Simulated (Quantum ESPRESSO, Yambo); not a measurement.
# A GW chain in Yambo: Te2Mo (2H monolayer), part 3 of 3

Wanted: ground state, empty states, screening and self-energy for Te2Mo (2H monolayer).

Quantum ESPRESSO 7.5 and Yambo 5.3.0; PBE and many-body steps on it, plane waves. Known limits of the many-body steps: not at the basis limit; no spin-orbit coupling.

So far. Step 3 (Bands along the symmetry lines): The gap is 1.070 eV, as in the run before at this level. Step 4 (Empty states on the mesh, 6×6×1 mesh, 158 bands): On this mesh the gap is 1.070 eV.

### 6. Screening and self-energy, 6×6×1 mesh, 158 bands, screening to 129.3 eV

G0W0 replaces the xc potential by the self-energy, built once from these orbitals. Only a window of levels is corrected, while the sums run over the empty bands that the input names.

This step: G0W0 on PBE, plane waves, norm-conserving pseudopotentials.

gw1.in reads:

```
HF_and_locXC
gw0
dyson
ppa
em1d
rim_cut
rim_w
RandQpts= 3000000
RandGvec= 100 RL
CUTGeo= "slab z"
RandGvecW= 9 RL
EXXRLvcs= 88 Ry
VXCRLvcs= 352 Ry
Chimod= "HARTREE"
% BndsRnXp
 1 | 158 |
%
NGsBlkXp= 9.5 Ry
% LongDrXp
 1 | 1 | 0 |
%
% GbndRnge
 1 | 158 |
%
DysSolver= "n"
ExtendOut
PPAPntXp= 27.21138 eV
% QPkrange
 7 | 7 | 30 | 33 |
 1 | 1 | 30 | 33 |
%
```

Launch:

```sh
OMP_NUM_THREADS=2 mpirun -n 8 yambo -F gw1.in -J gw1 -C gw1 > gw1.log
```

The log of the run:

```text
 Yambo, version 5.3.0

 [02] CORE Variables Setup
 =========================

  [... cell, symmetries and grids as in the set-up ...]

  [02.05] Energies & Occupations
  ==============================

  [X] === General ===
  [X] Electronic Temperature                        :  0.000000  0.000000 [eV K]
  [X] Bosonic    Temperature                        :  0.000000  0.000000 [eV K]
  [X] Finite Temperature mode                       : no
  [X] El. density                                   :  0.33221E+24 [cm-3]
  [X] Fermi Level                                   :  2.609124 [eV]

  [X] === Gaps and Widths ===
  [X] Conduction Band Min                           :  1.069543 [eV]
  [X] Valence Band Max                              :  0.000000 [eV]
  [X] Filled Bands                                  :  31
  [X] Empty Bands                                   :   32  158
  [X] Direct Gap                                    :  1.069543 [eV]
  [X] Direct Gap localized at k                     :   7
  [X] Indirect Gap                                  :  1.069543 [eV]
  [X] Indirect Gap between kpts                     :   7   7
  [X] Last valence band width                       :  0.685567 [eV]
  [X] 1st conduction band width                     :  1.949221 [eV]

 [03] Transferred momenta grid and indexing
 ==========================================

 IBZ Q-points                                      :   7
 BZ  Q-points                                      :   36

 K/Q-points units:
 rlu = crystal or reduced units; cc = cartesian coordinates; iku = interal k-units

 Q [1]          [rlu]:  0.000000  0.000000  0.000000
 Q [2]          [rlu]: -0.34154E-17  0.16667       0.0000
 Q [3]          [rlu]: -0.68308E-17  0.33333       0.0000
 Q [4]          [rlu]:  0.10246E-16 -0.50000       0.0000
 Q [5]          [rlu]:  0.166667  0.166667  0.000000
 Q [6]          [rlu]:  0.166667  0.333333  0.000000
 Q [7]          [rlu]:  0.333333  0.333333  0.000000

 [04] Coloumb potential Random Integration (RIM)
 ===============================================

 Performing RIM of v_slab

  [04.01] RIM initialization
  ==========================

  * Diagonal components only detected *

  8 x (sBL volume)        :  0.043767 [a.u.]
  sBZ random points       :  3000000
  Points outside the sBZ  :  24000829
  RL volume               :  0.196952 [a.u.]
  Integrated volume       :  0.196945 [a.u.]

  [04.02] RIM integrals
  =====================

  Gamma point sphere radius             :  0.042199 [a.u.]
  Points outside the sphere             :  2398884
  [Int_sBZ(q=0) 1/q^2]*(Vol_sBZ)^(-1/3) =:  7.596760
                                 should be <:  7.795600

  Summary of Coulomb integrals for non-metallic bands |Q|[au] RIM/Bare

  Q [1] 0.100000E-4 0.974493 * Q [2] 0.179721 1.054611
  Q [5] 0.311285 1.038414 * Q [3] 0.359441 1.031532
  Q [6] 0.475496 1.019613 * Q [4] 0.539162 1.015505
  Q [7] 0.622570 1.011610
  Non-periodic chartesian directions : none
  Optical renormalization            :  32.12534 [au]
  Polarizability dimension           : length

 [05] Coloumb potential CutOffslab
 =================================

 Cut directionsZ
 Slab Cutoff:Z
 Symmetry test passed : yes

 [06] Dipoles
 ============

  [06.01] Setup: observables and procedures
  =========================================

  [WARNING] [x,Vnl] slows the Dipoles computation. To neglect it rename the ns.kb_pp file

 [07] Dynamic Dielectric Matrix (PPA)
 ====================================

 [SLK-Inversion]  Pools        :  2
 [SLK-Inversion]  BLACS grid   :  2  2

 [WR./gw1//ndb.pp]---------------------------------------------------------------
  Brillouin Zone Q/K grids (IBZ/BZ)                :    7   36    7   36
  RL vectors                                       :  21041 [WF]
  Coulomb cutoff potential                         : slab z
  Electronic Temperature                           :  0.000000 [K]
  Bosonic    Temperature                           :  0.000000 [K]
  PPA    diel. fun.  energies                      : Perdew, Burke & Ernzerhof(X)+Perdew, Burke & Ernzerhof(C)
  wavefunctions                                    : Perdew, Burke & Ernzerhof(X)+Perdew, Burke & Ernzerhof(C)
  Global Gauge                                     : length
  X matrix size                                    :   699
  X band range                                     :    1  158
  X e/h energy range                               : -1.000000 -1.000000 [eV]
  X Time ordering                                  : R
  X Hxc Kernel                                     : HARTREE
  X Drude frequency                                :  0.000000  0.000000
  X poles                                          :  100.0000 [o/o]
  RL vectors in the sum                            :  21041
  [r,Vnl] included                                 : yes
  Field direction                                  :  0.707107E-5  0.707107E-5   0.00000
  BZ energy Double Grid                            : no
  BZ energy DbGd points                            : 0
  BZ Q point size factor                           : -1.000000
  X Optical Averaged directions                    : none

 [08] Local Exchange-Correlation + Non-Local Fock
 ================================================

 [VXC] Plane waves :  140345
 [EXS] Plane waves :  17489

 QP @ state[ 1 ] K range:  1  1
 QP @ state[ 1 ] b range:   30   33
 QP @ state[ 2 ] K range:   7   7
 QP @ state[ 2 ] b range:   30   33

 [xc] Functional : Perdew, Burke & Ernzerhof(X)+Perdew, Burke & Ernzerhof(C)
 [xc] LIBXC used to calculate xc functional
  PP Number of Atomic Species                      :  2
  NLCC RL compoments                               :  140345
  PP Number of Atomic Species                      :  2
  NLCC RL compoments                               :  140345

 [xc] E_xc :  -48.77651 [Ha]
      E_xc :  -97.55302 [Ry]

  Local XC kind (lXC) : Perdew, Burke & Ernzerhof(X)+Perdew, Burke & Ernzerhof(C)
  Non-Local XC kind (nlXC) : Hartree-Fock

  Corrections @ K [1] :  [eV]
 <30|nlXC|30> = -17.49098 -0.20852E-16 <30|lXC|30> = -16.55110  0.18882E-15
 <31|nlXC|31> = -15.90846 -0.97965E-17 <31|lXC|31> = -15.08019  0.94408E-16
 <32|nlXC|32> = -10.92084  0.26480E-17 <32|lXC|32> = -14.99641 -0.18882E-15
 <33|nlXC|33> = -10.92084  0.11274E-17 <33|lXC|33> = -14.99642  0.000000

  Corrections @ K [7] :  [eV]
 <30|nlXC|30> = -16.77286  0.86216E-18 <30|lXC|30> = -14.57352 -0.84968E-15
 <31|nlXC|31> = -16.11338  0.14031E-16 <31|lXC|31> = -15.90213  0.14161E-15
 <32|nlXC|32> = -12.90975  0.68175E-17 <32|lXC|32> = -16.95358 -0.18882E-15
 <33|nlXC|33> = -10.88170  0.40712E-17 <33|lXC|33> = -15.05143 -0.34666E-16

  [08.01] Hartree-Fock occupations report
  =======================================

  [Hartree-Fock] === General ===
  [Hartree-Fock] Electronic Temperature             :  0.000000  0.000000 [eV K]
  [Hartree-Fock] Bosonic    Temperature             :  0.000000  0.000000 [eV K]
  [Hartree-Fock] Finite Temperature mode            : no
  [Hartree-Fock] El. density                        :  0.33221E+24 [cm-3]
  [Hartree-Fock] Fermi Level                        :  2.609124 [eV]

  [Hartree-Fock] === Gaps and Widths ===
  [Hartree-Fock] Conduction Band Min                :  1.302238 [eV]
  [Hartree-Fock] Valence Band Max                   : -0.211251 [eV]
  [Hartree-Fock] Filled Bands                       :  31
  [Hartree-Fock] Empty Bands                        :   32  158
  [Hartree-Fock] Direct Gap                         :  1.708775 [eV]
  [Hartree-Fock] Direct Gap localized at k          :   4
  [Hartree-Fock] Indirect Gap                       :  1.513489 [eV]
  [Hartree-Fock] Indirect Gap between kpts          :   7   5
  [Hartree-Fock] Last valence band width            :  1.064645 [eV]
  [Hartree-Fock] 1st conduction band width          :  5.792089 [eV]

 [09] Dyson equation: Newton solver
 ==================================

  [09.01] RIM-W interpolation
  ===========================

  [WARNING] RIM-W works only for 2D semiconductors with slab cutoff
  Found compatible q grid: 2D
  q_min[ 1 ]:  0.16667      0.45462E-11   0.0000     [rlu]
   0.166667  0.083333  0.000000 [iku]
  q_min[ 2 ]:  0.34154E-17  0.16667       0.0000     [rlu]
   0.34154E-17  0.16667       0.0000     [iku]
  G-vectors :   9
  G-vectors loaded:   63
  Number of interpolated frequencies:  2

  Evaluating coefficients q = 0
  Evaluating coefficients q = 0

  [09.02] RIM-W integrals
  =======================

  8 x (sBL volume)        :  0.043767 [a.u.]
  sBZ random points       :  3000000
  Points outside the sBZ  :  24000829
  RL volume               :  0.196952 [a.u.]
  Integrated volume       :  0.196945 [a.u.]

  [09.03] RIM integrals
  =====================

  Comparison between head Wc = W - v averages: < Wc > [au] RIM-W/RIM

   < -Wc [Q = 1] > 0.425974E-1 0.830039E-4 * < -Wc [Q = 2] > 0.005463 0.005281
   < -Wc [Q = 3] > 0.976589E-3 0.958162E-3 * < -Wc [Q = 4] > 0.333794E-3 0.330423E-3
   < -Wc [Q = 5] > 0.001416 0.001383 * < -Wc [Q = 6] > 0.469645E-3 0.464507E-3
   < -Wc [Q = 7] > 0.226112E-3 0.224600E-3

  Comparison between head Wc = W - v averages: < Wc > [au] RIM-W/RIM

   < -Wc [G = 1,G`=0] > 0.425974E-1 0.830039E-4 * < -Wc [G = 2,G`=0] >-0.002481 0.000000
   < -Wc [G = 3,G`=0] >-0.002481 0.000000 * < -Wc [G = 4,G`=0] >-0.369330E-4  0.00000
   < -Wc [G = 5,G`=0] >-0.369330E-4  0.00000 * < -Wc [G = 6,G`=0] > 0.180120E-3  0.00000
   < -Wc [G = 7,G`=0] > 0.180120E-3  0.00000 * < -Wc [G = 8,G`=0] >-0.187829E-4  0.00000
   < -Wc [G = 9,G`=0] >-0.187829E-4  0.00000

 [10] G0W0 (W PPA)
 =================

 [  GW  ] Bands range     :    1  158
 [GW/PPA] G damping       :  0.100000 [eV]

 QP @ state[ 1 ] K range:  1  1
 QP @ state[ 1 ] b range:   30   33
 QP @ state[ 2 ] K range:   7   7
 QP @ state[ 2 ] b range:   30   33

  Sc/G bands                                       :    1  158
  Sc/G damping                                     :  0.100000 ev
  Sc bands terminator                              : no
  Sx RL components                                 :  17489

  QP @ state[ 1 ] K range                          :  1  1
  QP @ state[ 1 ] b range                          :   30   33
  QP @ state[ 2 ] K range                          :   7   7
  QP @ state[ 2 ] b range                          :   30   33
  GF energies kind                                 : Perdew, Burke & Ernzerhof(X)+Perdew, Burke & Ernzerhof(C)
  GF WF`s kind                                     : Perdew, Burke & Ernzerhof(X)+Perdew, Burke & Ernzerhof(C)
  Xs energies kind                                 : Perdew, Burke & Ernzerhof(X)+Perdew, Burke & Ernzerhof(C)
  Xs WF`s kind                                     : Perdew, Burke & Ernzerhof(X)+Perdew, Burke & Ernzerhof(C)

 [14] Game Over & Game summary
```

Hardware: 8 MPI ranks of Arm Neoverse V2, shared host.

Numbers from this step:

```
G0W0 gap on the points computed              : 1.726 eV
starting gap on the mesh                     : 1.070 eV
k of the valence top                         : 0.3333, 0.3333, 0
k of the conduction bottom                   : 0.3333, 0.3333, 0
least direct G0W0 gap on the computed points : 1.726 eV
Z at the valence top                         : 0.7206
Z at the conduction bottom                   : 0.7140
```

The gap on the mesh goes from 1.07 eV to 1.73 eV, a correction of +0.66 eV.

Limits: finite bands, cutoff and mesh; no spin-orbit coupling. v1 is the top filled band, c1 the lowest empty one. The levels before and after the correction (eV, zero at the valence-band top of each column):

|  | conduction bottom | valence top |
| --- | --- | --- |
| Kohn-Sham | 1.07 | 0.00 |
| G0W0 | 1.73 | 0.00 |

|  | level | energy (eV) |
| --- | --- | --- |
| Kohn-Sham | (0.333 0.333 0) v2 | -1.726 |
| Kohn-Sham | (0.333 0.333 0) v1 | 0.000 |
| Kohn-Sham | (0.333 0.333 0) c1 | 1.070 |
| Kohn-Sham | (0.333 0.333 0) c2 | 1.873 |
| G0W0 | (0.333 0.333 0) v2 | -2.122 |
| G0W0 | (0.333 0.333 0) v1 | 0.000 |
| G0W0 | (0.333 0.333 0) c1 | 1.726 |
| G0W0 | (0.333 0.333 0) c2 | 2.437 |

### 7. Where the time went

Times are wall times on the hardware named with each run, good to a factor of about two.

| step | time | memory (GiB) |
| --- | --- | --- |
| ground state | 27 s | 1.9 |
| bands along the symmetry lines | 5.6 s | 2.5 |
| empty states on the mesh | 21 s | 1.9 |

### 8. Results

```
PBE gap              : 1.07 eV, direct
G0W0 gap on the mesh : 1.73 eV
GW settings          : 6×6×1 mesh, 158 bands, screening to 129.3 eV, Godby-Needs plasmon pole
known limits         : not at the basis limit; no spin-orbit coupling
```

In words: G0W0 moves the gap on the mesh from 1.07 eV to 1.73 eV (+0.66 eV), with Z of 0.72 and 0.71 at the edges. Only 2 of the mesh's irreducible points were corrected, so a valley elsewhere could overtake. The dearest step here is «screening and self-energy». Against experiment, by G0W0@PBE: the direct gap of 1.73 eV lies +0.37 eV from the measured 1.352 ± 0.003 eV (electronic, 4 K, encapsulated, 2019); the direct gap of 1.73 eV lies +0.55 eV from the measured 1.175 eV (exciton, 4 K, encapsulated, 2019); the gap of 1.73 eV lies −0.17 eV from the measured 1.9 eV (electronic, 9 K, on HOPG, 2023); the direct gap of 1.73 eV lies +0.63 eV from the measured 1.1 eV (exciton, 300 K, on SiO2/Si, 2016). An exciton line or allowed optical edge lies below the quasiparticle gap by the binding energy; a forbidden edge can push the onset above it. The computed sheet is free-standing; a substrate or cover screens it further and lowers both gap and binding, while the exciton line moves little. The calculation has static nuclei and no excitons; a measured gap holds zero-point and thermal motion, which mostly lowers it. With atoms this heavy the missing spin-orbit coupling can matter too. Bands and cutoff are finite, so the gap is not at the basis limit. The miss can reach some tenths of an eV and take either sign; the mesh is an error of its own. In the G0W0 run levels were corrected at 2 k points alone, so a gap called «on the mesh» is the least over those, and an edge elsewhere would be missed.

[Paths, hosts, dates, memory and timing lines, banners, echoed tables and standing remarks are left out of the program output.]

[Logs are printed without paths, hosts, clocks, repeated set-up lines and the standing remarks that a program may print on its own settings, such as how far it seeks lower states.]

[Runs of the session that timed out or met a known fault of the program may be left out.]

[Hosts, paths, dates, database ids (printed as entryN), source tags and the programs' standing remarks are cut or masked in the printed files.]
